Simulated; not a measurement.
# Zone-point levels, bandwidth and U/W of the Mo t₂g bands in a cubic CsMoF₃ model cell

Whether band theory is a fair start for a transition-metal compound depends in part on how the repulsion $U$ on one site compares with the bandwidth $W$. Here both are taken for the Mo t₂g electrons of CsMoF₃ in the ideal cubic perovskite structure, a model cell that need not be a known phase. Three hopping integrals are enough to work the levels by hand. The first attempt at the width contains an error, which is left standing until a check exposes it and is then corrected.

## From hoppings to levels

Place one orbital of a given kind on every Mo site and form its Bloch sum. If the orbitals are orthonormal, the energy is

$$\varepsilon(\mathbf k)=\varepsilon_0+\sum_{\mathbf R\neq 0}t(\mathbf R)\,e^{i\mathbf k\cdot\mathbf R}.$$

The first approximation is to keep only the t₂g orbitals; the fluorine p orbitals enter through the effective hoppings. The fluorine p orbital between two Mo sites faces d lobes of opposite sign on its two sides, so the two p–d hoppings have opposite signs. With the d level above the p level by $\Delta$, second-order perturbation theory gives $t_1\approx-t_{pd\pi}^2/\Delta$, hence a negative $t_1$.

The second approximation is to keep three hoppings. For the xy orbital, with lattice constant $a$,

$$\varepsilon_{xy}=\varepsilon_0+2t_1(\cos k_xa+\cos k_ya)+2t_z\cos k_za+4t_2\cos k_xa\cos k_ya .$$

The yz and zx bands follow by permuting the axes. Hoppings between different t₂g orbitals carry products of two sines and vanish at Γ, X, M and R, where every cosine is $\pm1$. Each level there is therefore a plain sum.

The inputs are computed values from a constrained-RPA calculation on LDA bands, without spin polarisation. Energies are counted from the Fermi level.

| quantity | symbol | value | unit | origin |
| --- | --- | --- | --- | --- |
| on-site level, from the Fermi level | $\varepsilon_0$ | −0.2217 | eV | computed [1] |
| hopping of an xy orbital to the next site along x or y (ddπ) | $t_1$ | −0.2283 | eV | computed [1] |
| hopping of an xy orbital to the next site along z (ddδ) | $t_z$ | 0.00400 | eV | computed [1] |
| hopping of an xy orbital along the diagonal of its own plane | $t_2$ | −0.01850 | eV | computed [1] |
| constrained-RPA U of the t₂g shell | $U$ | 4.56 | eV | computed [1] |

[1] Computed: unnamed code, constrained RPA on LDA, plane waves, PAW.

The same calculation gives further hoppings between xy orbitals, which the model omits. The four strongest are shown here; a few still weaker ones are not. All are much weaker than $t_1$, but three of the four below are larger in size than $t_z$. Steps are in lattice constants, two in the plane of the orbital and one along z.

hoppings of an xy orbital to its own kind that the model leaves out, as far as the run's list of twelve distinct elements holds them (steps in lattice constants: two in the plane, one along z) (computed: unnamed code, constrained RPA on LDA, plane waves, PAW):

| step | t (eV) |
| --- | --- |
| (2, 0, 0) | 0.00660 |
| (1, 1, 1) | −0.00590 |
| (1, 0, 1) | −0.00480 |
| (2, 1, 0) | −0.00200 |

## The levels

At Γ all cosines are $+1$, and the three orbitals are degenerate:

$$E_\Gamma=\varepsilon_0+4t_1+2t_z+4t_2$$

$$E_\Gamma=-1.135+2(0.00400)+4(-0.01850)=-1.201\ \text{eV},$$

where $-1.135$ eV is $\varepsilon_0+4t_1=-0.2217+4(-0.2283)$.

At X $=(\pi,0,0)/a$ the yz orbital changes only the sign of its weak hopping along x:

$$E_X^{yz}=\varepsilon_0+4t_1-2t_z+4t_2=-1.135-2(0.00400)+4(-0.01850)=-1.217\ \text{eV}.$$

For xy and zx the two $t_1$ terms cancel, leaving a twofold level:

$$E_X^{xy}=\varepsilon_0+2t_z-4t_2=-0.2217+2(0.00400)-4(-0.01850)=-0.1397\ \text{eV}.$$

At M $=(\pi,\pi,0)/a$ the xy orbital has both $t_1$ terms reversed. With $\varepsilon_0-4t_1=0.6915$ eV,

$$E_M^{xy}=0.6915+2(0.00400)+4(-0.01850)=0.6255\ \text{eV}.$$

The yz and zx orbitals form a twofold level at M, $\varepsilon_0-2t_z-4t_2$, at about $-0.16$ eV.

At R $=(\pi,\pi,\pi)/a$ all three orbitals are again degenerate:

$$E_R=\varepsilon_0-4t_1-2t_z+4t_2=0.6915-2(0.00400)+4(-0.01850)=0.6095\ \text{eV}.$$

## The width, first attempt

Take the width as the distance from Γ to R. The on-site level drops out, and so does $t_2$, whose term is the same at both points. Each nearest-neighbour phase goes from $+1$ to $-1$, so a neighbour with hopping $t$ contributes $-2t$. The xy orbital has neighbours along x and y with $t_1$, and along z with $t_z$:

$$W=-4t_1-2t_z=-4(-0.2283)-2(0.00400)=0.9052\ \text{eV}.$$

## A chain exposes the fault

Apply the same counting to a chain with one hopping $t$. It gives a width of $2|t|$. The chain's band is $2t\cos ka$, which runs between $-2|t|$ and $+2|t|$, so its width is $4|t|$. The formula gives half of what it should.

The counting took one neighbour along each axis, but there are two. The sites at $+\mathbf R$ and $-\mathbf R$ both contribute, and $e^{i\mathbf k\cdot\mathbf R}+e^{-i\mathbf k\cdot\mathbf R}=2\cos\mathbf k\cdot\mathbf R$. The levels above contain this factor of 2; the shortcut lost it. The correct law and the width from the printed levels are

$$W=-8t_1-4t_z=E_R-E_\Gamma=0.6095-(-1.201)=1.811\ \text{eV}.$$

Putting the hoppings directly into the law gives the same value within one unit of the last digit. The ratio is then

$$\frac{U}{W}=\frac{4.56\ \text{eV}}{1.811\ \text{eV}}=2.52 .$$

## Against the full bands

The reference values are the t₂g levels of the parent LDA calculation. The hoppings were projected from these same bands, so the comparison tests the cut to three hoppings and not the LDA itself.

| quantity | this estimate | held against | unit | estimate less reference |
| --- | --- | --- | --- | --- |
| Γ, against the Kohn-Sham level solved directly | −1.201 | −1.268 (a) | eV | +0.067 |
| X, single level | −1.217 | −1.134 (a) | eV | −0.083 |
| X, twofold level | −0.1397 | −0.07020 (a) | eV | −0.0695 |
| M, single level | 0.6255 | 0.6334 (a) | eV | −0.0079 |
| R | 0.6095 | 0.6902 (a) | eV | −0.0807 |
| width R − Γ | 1.811 | 1.959 (a) | eV | −0.15 (−7.6 %) |

(a) Full calculation, as in [1].

The width is too small by 0.15 eV, and the omitted hoppings explain most of this. An orbital has eight neighbours of type (1,1,1), all with phase $+1$ at Γ and $-1$ at R. They add $-16t$ to the width, about 0.09 eV. The eight of type (2,1,0) add about 0.03 eV in the same way. The (2,0,0) and (1,0,1) terms are equal at Γ and R and drop out. The remaining 0.02 eV or so must come from hoppings beyond those listed.

The model also gets an ordering wrong. It puts the single X level 0.016 eV below Γ, whereas the full calculation puts it about 0.13 eV above. The nearest-neighbour $t_z$ alone makes this band almost flat. But the (1,1,1) and (1,0,1) terms both reverse sign between Γ and X, and together they raise the X level relative to Γ by about 0.17 eV. Many small hoppings outweigh the two $t_z$ neighbours. With the longer hoppings left out, the model's outermost levels are at X and M, about 1.8 eV apart, while those of the full calculation are at Γ and R.

The close agreement of the single M level is a cancellation. There the (1,1,1) term lowers the energy by about 0.05 eV, while the other three listed terms raise it by about 0.08 eV. The weaker hoppings beyond these four lower the level again and supply the rest of the compensation.

## What the ratio says

With the full LDA width, $U/W$ falls to about 2.3. Either way the repulsion is more than twice the bandwidth, so non-magnetic LDA bands alone are not a safe description of these electrons. The ratio does not establish a Mott insulator. Ionic counting leaves four electrons in three t₂g orbitals; orbital degeneracy favours motion between sites, and at this filling Hund coupling lowers the energy cost of moving an electron. Both $U$ and the hoppings also belong to this particular choice of orbitals and energy window.

Spin–orbit coupling, absent from the model, would also split the threefold levels at Γ and R.

The next calculation would be dynamical mean-field theory with the full set of hoppings, $U$ and the Hund coupling, with magnetic order allowed. The added hoppings would raise the bare width and lower $U/W$. The correlations would then make the quasiparticle bands narrower than the LDA bands, or open a gap if the electrons localise.

Wall times in the study that this comes from, which may hold more runs than are used here (LDA, CsMoF3, 5 atoms, k-mesh 6×6×6, cutoff 420 eV), all on 4 threads of Arm Neoverse V2, shared host:

| run | screening k-mesh | wall time |
| --- | --- | --- |
| cell relaxation | – | 4.7 s |
| SCF and constrained RPA | 4×4×4 | 30 s |
